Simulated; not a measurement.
**CsPbCl3 (model cell, started as cubic perovskite with Pb in the octahedra): a soft mode frozen in**

Aim: this structure of CsPbCl3 (model cell, started as cubic perovskite with Pb in the octahedra) is to be tested for unstable modes, and one is followed downhill.

Main program and level: unnamed code; DFT PBEsol, scalar-relativistic, plane waves, PAW.

Most raw output is cut from this account.

**1. The starting structure**

The structure is cubic, space group Pm-3m (No. 221). Conventional cell: a = 5.626 Å, b = 5.626 Å, c = 5.626 Å, α = 90.00°, β = 90.00°, γ = 90.00°. Cs has 12 Cl at 3.98 Å nearest. Nearest to Pb lie 6 Cl at 2.81 Å. Cl has 2 Pb at 2.81 Å and 4 Cs at 3.98 Å nearest. Farther neighbours and most contacts between anions are not listed.

**2. The dispersion**

The cell comes from relaxations at this level that are not shown. The mesh has a single point along some directions, so zone-edge points there are not solved. Linear response on a 1×1×1 q mesh gives force constants as far as a supercell of that size would.

Contents of input.yaml:

```yaml
crystal:
  lattice:
    - [5.6255042697, 0.0, 0.0]
    - [0.0, 5.6255042697, 0.0]
    - [0.0, 0.0, 5.6255042697]
  atoms:
    - { symbol: Cs, position: [0.0, 0.0, 0.0] }
    - { symbol: Pb, position: [0.5, 0.5, 0.5] }
    - { symbol: Cl, position: [0.5, 0.5, 0.0] }
    - { symbol: Cl, position: [0.5, 0.0, 0.5] }
    - { symbol: Cl, position: [0.0, 0.5, 0.5] }
kpoints:
  mp_grid: { grid: [4, 4, 4] }
hamiltonian:
  xc: pbesol
scf:
  occupations: { method: fixed }
output:
  eigenvalues: true
phonons:
  method: dfpt
  dielectric: true
  rigid_motions: translations
  qmesh: [1, 1, 1]
  temperatures: { t_max: 1000, t_step: 50 }
  qpath:
    path:
      - [[0.0, 0.0, 0.0], [0.0, 0.5, 0.0], [0.5, 0.5, 0.0], [0.0, 0.0, 0.0], [0.5, 0.5, 0.5], [0.0, 0.5, 0.0]]
      - [[0.5, 0.5, 0.5], [0.5, 0.5, 0.0]]
    npoints: 10
```

Command:

```console
dft run input.yaml --threads 8 --pin off --max-ram 14336MiB --backend cpu --events-out ev --progress --plain --runs-dir out
```

Elapsed: 2 min, on 8 threads of AMD EPYC 7R43, shared host; peak memory 1.2 GiB; 5.5 min of CPU time.

Numbers from this step:

```
gap on the k-mesh                                             : 1.844 eV
volume per atom                                               : 35.61 Å³
sum-rule residual before enforcement                          : 1.49e-4 eV/Å²
miss of the charge sum rule                                   : 0.002409 e
estimated error of the dielectric tensor                      : 0.03831
estimated error of the Born charges                           : 0.04937 e
point group                                                   : m-3m
highest optical mode at the zone centre (no LO-TO term)       : 129.2 cm⁻¹
lowest optical zone-centre mode                               : -26.35 cm⁻¹
mean high-frequency dielectric constant                       : 4.025
largest Born charge (third of the trace)                      : 3.950 e
top of the zone-centre spectrum with the field                : 228.2 cm⁻¹
lowest mode on the q mesh (acoustic modes at Γ apart)         : -26.35 cm⁻¹
highest frequency at a solved wavevector (no LO-TO term at Γ) : 129.2 cm⁻¹
```

Frequencies (cm⁻¹) solved at each irreducible wavevector; negative means imaginary. Frequencies by wavevector, by row:

| q in reciprocal lattice units | star | mode 1 | mode 2 | mode 3 | mode 4 | mode 13 | mode 14 | mode 15 |
| --- | --- | --- | --- | --- | --- | --- | --- | --- |
| 0 0 0 | 1 | -26.4 | -26.4 | -26.4 | -11.4 | 129.2 | 129.2 | 129.2 |

Symmetry leaves 1 wavevectors to solve. The lowest mode among them, the acoustic zeros apart, lies at Γ and is imaginary, 26.4i cm⁻¹, so the energy falls along it.

The log warns of the k mesh: “the force constants stand on the 4×4×4 k-mesh, whose period is 9.40 times the interband length at k = (-0.5000, -0.5000, -0.5000), direct gap 1.844 eV, under 14: take them and everything formed from them as unconverged”.

**3. The mode frozen in, largest atomic shift 0 Å**

The mode followed lies at Γ with frequency 11.4i cm⁻¹ and is 3-fold degenerate, one of the unstable modes though not the softest. At small amplitude the distorted cell has space group no. 38 by a symmetry search on the positions. The undistorted cell that holds it gives the zero of energy on the same k mesh.

input.yaml, the sections that differ from step 2:

```yaml
scf:
  occupations: { method: gaussian, width: 0.02 }
output:
  forces: true
  stress: true
  eigenvalues: true
# crystal, kpoints, hamiltonian: as in step 2
# phonons: removed
```

Run time: 1.7 s. Hardware: 8 threads; peak memory 0.65 GiB.

This step gave:

```yaml
pressure: -0.003665 GPa
energy_from_the_undistorted_cell: 0 meV/atom
```

At this level the gap is 1.84 eV on the k-mesh of the self-consistent run, which can miss the band edges.

**4. The mode frozen in, largest atomic shift 0.14 Å**

The atoms are moved along the unstable eigenvector, the largest shift by 0.14 Å, with the cell fixed.

input.yaml, the sections that differ from step 3:

```yaml
crystal:
  lattice:
    - [5.6255042697, 0.0, 0.0]
    - [0.0, 5.6255042697, 0.0]
    - [0.0, 0.0, 5.6255042697]
  atoms:
    - { symbol: Cs, position: [0.0, 0.0, 0.0] }
    - { symbol: Pb, position: [0.5, 0.5, 0.5] }
    - { symbol: Cl, position: [0.5, 0.5175975245, 0.0] }
    - { symbol: Cl, position: [0.5, 0.0, 0.5175975245] }
    - { symbol: Cl, position: [0.0, 0.4824024755, 0.4824024755] }
# kpoints, hamiltonian, scf, output: as in step 3
```

Elapsed: 3.4 s, on 8 threads; peak memory 0.6 GiB.

Numbers from this step:

- pressure: -0.03154 GPa
- gap on the k-mesh: 1.878 eV
- energy from the undistorted cell: -0.024 meV/atom

The energy, extrapolated to zero smearing, is -0.02 meV/atom against the undistorted cell.

The run ends at a pressure of -0.03 GPa, with forces up to 0.0016 eV/Å.

**5. Energy along the mode, all amplitudes (two of the runs are shown above)**

An imaginary frequency means negative curvature, so the energy should fall and then rise again as anharmonic terms take over.

Numbers from this step:

```
depth at the lowest point sampled  : 0.024 meV/atom
largest atomic shift at that point : 0.14 Å
```

The energy from the parent by largest atomic shift:

| largest atomic shift (Å) | energy from the parent (meV/atom) |
| --- | --- |
| 0.000 | 0 |
| 0.040 | -0.005 |
| 0.080 | -0.017 |
| 0.140 | -0.024 |
| 0.220 | 0.096 |
| 0.320 | 0.805 |
| 0.450 | 3.73 |
| 0.600 | 12.4 |

Displacement at unit largest shift by atom:

| atom | x (Å) | y (Å) | z (Å) | size |
| --- | --- | --- | --- | --- |
| Cs1 | 0.000 | 0.000 | 0.000 | 0.000 |
| Pb2 | 0.000 | 0.000 | 0.000 | 0.000 |
| Cl3 | 0.000 | 0.707 | 0.000 | 0.707 |
| Cl4 | 0.000 | 0.000 | 0.707 | 0.707 |
| Cl5 | 0.000 | -0.707 | -0.707 | 1.000 |

The lowest of the steps tried is at 0.14 Å, 0.024 meV/atom below the parent; the bottom of the well need not coincide with a step.

**6. Relaxing from the distorted cell**

Starting from the lowest point found, all atoms and the cell are let go, so that strain and other modes of the same symmetry can join in.

input.yaml: that of step 4 with these lines changed.

```diff
@@ -16,3 +16,3 @@
 scf:
-  occupations: { method: gaussian, width: 0.02 }
+  occupations: { method: fixed }
 output:
@@ -21 +21,6 @@
   eigenvalues: true
+relax:
+  adjacent_minimum: "off"
+  f_tol: 0.002
+  max_steps: 120
+  cell: { stress_tol: 0.03 }
```

Elapsed: 9.1 s, on 8 threads; peak memory 0.66 GiB.

Little changed from the start: no atom moved by 0.005 Å and no cell edge by 0.1 %.

This step gave:

```yaml
pressure: -0.01120 GPa
gap_on_the_k_mesh: 1.877 eV
volume_per_atom: 35.58 Å³
```

The distorted start has space group Amm2; the relaxation ends in Amm2.

**7. Modes of the new phase**

A relaxed structure may still be a saddle point, so its zone-centre modes are computed. The response to a homogeneous field gives the Born charges and the dielectric tensor, and its change with displacement the Raman tensors.

Contents of input.yaml:

```yaml
crystal:
  lattice:
    - [5.6219253101, 0.0, 0.0]
    - [0.0, 5.6250070884, -0.0017528133]
    - [0.0, -0.0017528133, 5.6250070884]
  atoms:
    - { symbol: Cs, position: [0.0, -5.6516e-05, -5.6516e-05] }
    - { symbol: Pb, position: [0.5, 0.5000244762, 0.5000244762] }
    - { symbol: Cl, position: [0.5, 0.5175485967, 6.5137e-05] }
    - { symbol: Cl, position: [0.5, 6.5137e-05, 0.5175485967] }
    - { symbol: Cl, position: [0.0, 0.482418306, 0.482418306] }
kpoints:
  mp_grid: { grid: [4, 4, 4] }
hamiltonian:
  xc: pbesol
scf:
  occupations: { method: fixed }
output:
  eigenvalues: true
phonons:
  method: dfpt
  dielectric: true
  rigid_motions: translations
  raman: true
```

The job ended after 10 min (8 threads; peak memory 4.2 GiB; 74 min of CPU time).

Numbers from this step:

```yaml
sum_rule_residual_before_enforcement: 1.14e-4 eV/Å²
miss_of_the_charge_sum_rule: 0.008948 e
estimated_error_of_the_dielectric_tensor: 0.03488
estimated_error_of_the_born_charges: 0.1309 e
point_group: mm2
highest_optical_mode_at_the_zone_centre_no_lo_to_term: 130.3 cm⁻¹
lowest_optical_zone_centre_mode: -24.82 cm⁻¹
mean_high_frequency_dielectric_constant: 4.020
largest_born_charge_third_of_the_trace: 3.938 e
top_of_the_zone_centre_spectrum_with_the_field: 227.8 cm⁻¹
```

Without the LO-TO term. Patterns of degenerate modes are one choice out of their space. The modes at Γ (shares of kinetic energy by element, %) (negative means imaginary):

| mode | frequency (cm⁻¹) | symmetry | Cs % | Pb % | Cl % |
| --- | --- | --- | --- | --- | --- |
| 1 | -24.8 | B2 | 53 | 3 | 44 |
| 2 | -23.6 | B1 | 53 | 3 | 44 |
| 3 | -19.4 | A1 | 56 | 4 | 40 |
| 4 | 0.0 | acoustic | 30 | 46 | 24 |
| 5 | 0.0 | acoustic | 30 | 46 | 24 |
| 6 | 0.0 | acoustic | 30 | 46 | 24 |
| 7 | 2.7 | A2 | 0 | 0 | 100 |
| 8 | 9.9 | B2 | 0 | 0 | 100 |
| 9 | 18.9 | A1 | 1 | 0 | 99 |
| 10 | 46.1 | B1 | 17 | 38 | 45 |
| 11 | 46.6 | B2 | 17 | 38 | 45 |
| 12 | 48.8 | A1 | 13 | 37 | 50 |
| 13 | 128.3 | B2 | 0 | 13 | 87 |
| 14 | 129.5 | B1 | 0 | 13 | 87 |
| 15 | 130.3 | A1 | 0 | 12 | 88 |

Displacements in mode 1 (-24.8 cm⁻¹), the largest set to 1:
```
Cs1  0.00 -0.74  0.74
Pb2  0.00  0.14 -0.14
Cl3  0.00  0.82 -0.14
Cl4  0.00  0.14 -0.82
Cl5  0.00  1.00 -1.00
```

Displacements in mode 13 (128.3 cm⁻¹), the largest set to 1:
```
Cs1  0.00  0.01 -0.01
Pb2  0.00  0.16 -0.16
Cl3  0.00  0.02  1.00
Cl4  0.00 -1.00 -0.02
Cl5  0.00  0.02 -0.02
```

High-frequency dielectric tensor, which the program warns is not settled by the k meshes in reach. Tensor:

|  | x | y | z |
| --- | --- | --- | --- |
| x | 4.014 | 0 | 0 |
| y | 0 | 4.023 | -0.007 |
| z | 0 | -0.007 | 4.023 |

Optical modes at the zone centre, without and with the macroscopic field of the longitudinal modes; each column is sorted by frequency, so a row need not hold one and the same mode. Modes with and without the field, by row:

| rank among optical modes | no field (cm⁻¹) | q along (1, 0, 0) (cm⁻¹) | q along (0, 1, 0) (cm⁻¹) |
| --- | --- | --- | --- |
| 1 | -24.8 | -24.8 | -23.6 |
| 2 | -23.6 | -19.4 | -22.7 |
| 3 | -19.4 | 2.7 | 2.7 |
| 4 | 2.7 | 9.9 | 9.8 |
| 5 | 9.9 | 15.2 | 16.2 |
| 6 | 18.9 | 18.9 | 19.4 |
| 7 | 46.1 | 46.6 | 46.1 |
| 8 | 46.6 | 48.8 | 47.2 |
| 9 | 48.8 | 49.1 | 51.5 |
| 10 | 128.3 | 128.3 | 129.3 |
| 11 | 129.5 | 130.3 | 129.5 |
| 12 | 130.3 | 227.6 | 227.8 |

Born charge (rows field, columns displacement) (e), principal values of the symmetric part by kind of site:

| atom | atoms with these values | low | middle | high | mean |
| --- | --- | --- | --- | --- | --- |
| Cs1 | 1 | 1.32 | 1.32 | 1.32 | 1.32 |
| Pb2 | 1 | 3.93 | 3.94 | 3.95 | 3.94 |
| Cl3 | 3 | -3.81 | -0.73 | -0.73 | -1.75 |

In full for Cs1:

```
1.32 0.00 0.00
0.00 1.32 0.00
0.00 0.00 1.32
```

Transverse modes; imaginary modes are left out. Infrared lines, with heights relative to the strongest:

| position (cm⁻¹) | lines merged | relative intensity |
| --- | --- | --- |
| 3 | 1 | 0.0 |
| 10 | 1 | 0.0 |
| 19 | 1 | 0.0 |
| 46 | 1 | 1.0 |
| 47 | 1 | 1.0 |
| 49 | 1 | 1.5 |
| 128 | 1 | 51 |
| 130 | 2 | 100 |

Activity x (w_L - w)^4 (n + 1)/w, 532 nm, 300 K; imaginary modes are left out; the log calls the Raman tensors unconverged in the k mesh, so the heights are rough; the tensors are static ones, while 532 nm light lies above the computed direct gap, where resonance would change the heights; modes without the macroscopic field alone. Lines of the Raman spectrum (strongest = 100):

| position (cm⁻¹) | lines merged | relative intensity |
| --- | --- | --- |
| 3 | 1 | 0.0 |
| 10 | 1 | 54 |
| 19 | 1 | 100 |
| 46 | 1 | 1.2 |
| 47 | 1 | 3.1 |
| 49 | 1 | 10 |
| 128 | 1 | 0.1 |
| 130 | 2 | 0.3 |

Before it was imposed, the acoustic sum rule was missed by 1.1e-4 eV/Å² and the charge sum rule by 0.0089 e. Small misses are needed for a sound result but don't prove that mesh and cutoff are converged. The lowest optical mode is imaginary, 24.8i cm⁻¹, so the energy falls along it.

The log warns of the k mesh: “the force constants stand on the 4×4×4 k-mesh, whose period is 9.43 times the interband length at k = (-0.5000, -0.5000, -0.5000), direct gap 1.877 eV, under 14: take them and everything formed from them as unconverged”.

**8. The phases reached**

The phases reached along the modes that were followed are set side by side.

Energies are those of the first relaxation, on the mesh of the frozen mode; space group, volume and gap are those of the last relaxation. Phases, by row:

| mode frozen in | space group | energy from parent (meV/atom) | volume (Å³/atom) | gap on mesh (eV) | lowest zone-centre optical mode (cm⁻¹) | largest shift (Å) |
| --- | --- | --- | --- | --- | --- | --- |
| parent | Pm-3m | 0 | 35.6 | 1.844 | – | – |
| q = (0, 0, 0), 26i cm⁻¹ | P4mm | -1.56 | 35.79 | 2.05 | -11.7 | 0.322 |
| q = (0, 0, 0), 26i cm⁻¹ | R3m | -1.22 | 35.77 | 1.968 | -17.4 | 0.297 |
| q = (0, 0, 0), 26i cm⁻¹ | Amm2 | -1.45 | 35.8 | 2.008 | -18.1 | 0.324 |
| q = (0, 0, 0), 11i cm⁻¹ | R32 | -0.02 | 35.61 | 1.861 | -26.2 | 0.08 |
| q = (0, 0, 0), 11i cm⁻¹ | Amm2 | -0.03 | 35.58 | 1.877 | -24.8 | 0.14 |

**9. What came out**

- unstable mode of the parent: q = (0, 0, 0), 11i cm⁻¹
- depth at the lowest point sampled: 0.024 meV/atom
- largest atomic shift at that point: 0.14 Å
- space group reached (within 0.01 Å): Amm2
- energy gained over the parent (first relaxation, on the mesh of the frozen mode): 0.0328 meV/atom
- volume per atom, phase reached: 35.6 Å³
- gap on the k-mesh, phase reached: 1.88 eV
- lowest optical zone-centre mode, phase reached: -24.8 cm⁻¹
- highest optical mode at the zone centre (no LO-TO term), phase reached: 130 cm⁻¹

Along this mode the structure falls into Amm2, 0.0328 meV/atom below the parent. At the parent's cell the well is 0.024 meV/atom deep on the steps tried, with its lowest point at a shift of 0.14 Å. Relaxing atoms and cell changes the gain by +0.01 meV/atom against the lowest step (energies at zero smearing). The new phase still has an imaginary mode at the zone centre of its cell, so it is a saddle point on the way to a lower structure. How so shallow a well moves with the k mesh was not tested. Of the 5 patterns followed to their end from this parent, this one ends 1.52 meV/atom above the lowest, P4mm. Each path keeps the symmetry of its pattern, so a lower phase may lie along a pattern not tried. With the field response the log warns that the k mesh is coarse for the force constants too, so the frequencies may not be converged. The q mesh is too sparse to interpolate, so only the solved wavevectors are given. In at least one run the field response is not settled by the k meshes in reach, so its dielectric tensor, Born charges and longitudinal modes are rough. The program warns that the Raman tensors are not converged in the k mesh, so the intensities are rough. Spin-orbit coupling is left out, which can matter for the heavy elements here. The starting cell was built on a prototype and not taken from a measurement, so the phase need not exist.

[Logs are printed without paths, hosts, clocks, repeated set-up lines and the standing remarks that a program may print on its own settings, such as how far it seeks lower states.]

[Hosts, paths, dates, database ids (printed as entryN), source tags and the programs' standing remarks are cut or masked in the printed files.]
